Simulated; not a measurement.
## Quasiparticle gap of MoSTe/MoSTe (bilayer of trigonal-prismatic sheets)

The cell holds 6 atoms: 2 Mo, 2 S and 2 Te. Cell: a = 3.326 Å, b = 3.326 Å, c = 43.700 Å, α = 90.0°, β = 90.0°, γ = 120.0°. Regions: layer 1 (MoSTe), 3 atoms (1 Mo, 1 S and 1 Te); layer 2 (MoSTe), 3 atoms (1 Mo, 1 S and 1 Te). Vacuum lies along c.

```
method                                             : G0W0 on HSE06, plane waves, PAW; PAW set soft_1 (and 1 further level or step)
program                                            : unnamed code
settings of one run                                : cutoff 420 eV, 6×6×1 k-mesh, PAW set soft 1, empty bands 286, screening cutoff 45 eV, screening contour deformation, QP bands (v2, c2), flipped 1
cost                                               : 2 runs, 7.4 min in all on 8 threads of Arm Neoverse V1, shared host (the runs of this entry)
notes                                              : In doubt: masses and optical values from hybrid runs of this build are listed as unsure (in some of the runs), which bears on the screening that GW takes from such a start. Values taken over the cell’s volume include its vacuum. The program’s warnings: metallic iterate. The structure was relaxed with PBE-D3(BJ). Limits: coarse mesh for a sheet; no spin-orbit coupling. For the G0W0 step: the program’s warnings for this run: metallic iterate.
HSE06 gap over mesh and listed points              : 0.977 eV, from k = Γ to k = (0.200, 0.200, 0.000)
G0W0@HSE06 gap over 6 of 7 irreducible mesh points : 1.146 eV, from k = Γ to k = (0.167, 0.167, 0.000)
GW settings                                        : 6×6×1 mesh, 286 empty bands, screening to 45 eV, PAW set soft_1 files
known limits                                       : finite bands, screening cutoff and k mesh; no spin-orbit coupling in G0W0
```

Over 6 of 7 irreducible mesh points the G0W0 gap is 1.146 eV, from k = Γ to k = (0.167, 0.167, 0.000). The HSE06 gap of this run on the mesh is 1.030 eV. The two states that bound the G0W0 gap lie that far apart at the start, so the correction of the gap is 1.146 − 1.030 = +0.116 eV. The valence state moves by −3.657 − (−4.169) = +0.512 eV and the conduction state by −2.512 − (−3.139) = +0.627 eV, on the run's own scale; how far single levels stand from their limit in bands is not shown.

[Paths, hosts, dates, memory and timing lines, banners, echoed tables and standing remarks are left out of the program output.]

[Logs are printed without paths, hosts, clocks, repeated set-up lines and the standing remarks that a program may print on its own settings, such as how far it seeks lower states.]

[Runs of the session that timed out or met a known fault of the program may be left out.]

[Cells called generated may have been cut or substituted from an entry of the Crystallography Open Database or the Materials Project.]

[Hosts, paths, dates, database ids (printed as entryN), source tags and the programs' standing remarks are cut or masked in the printed files.]
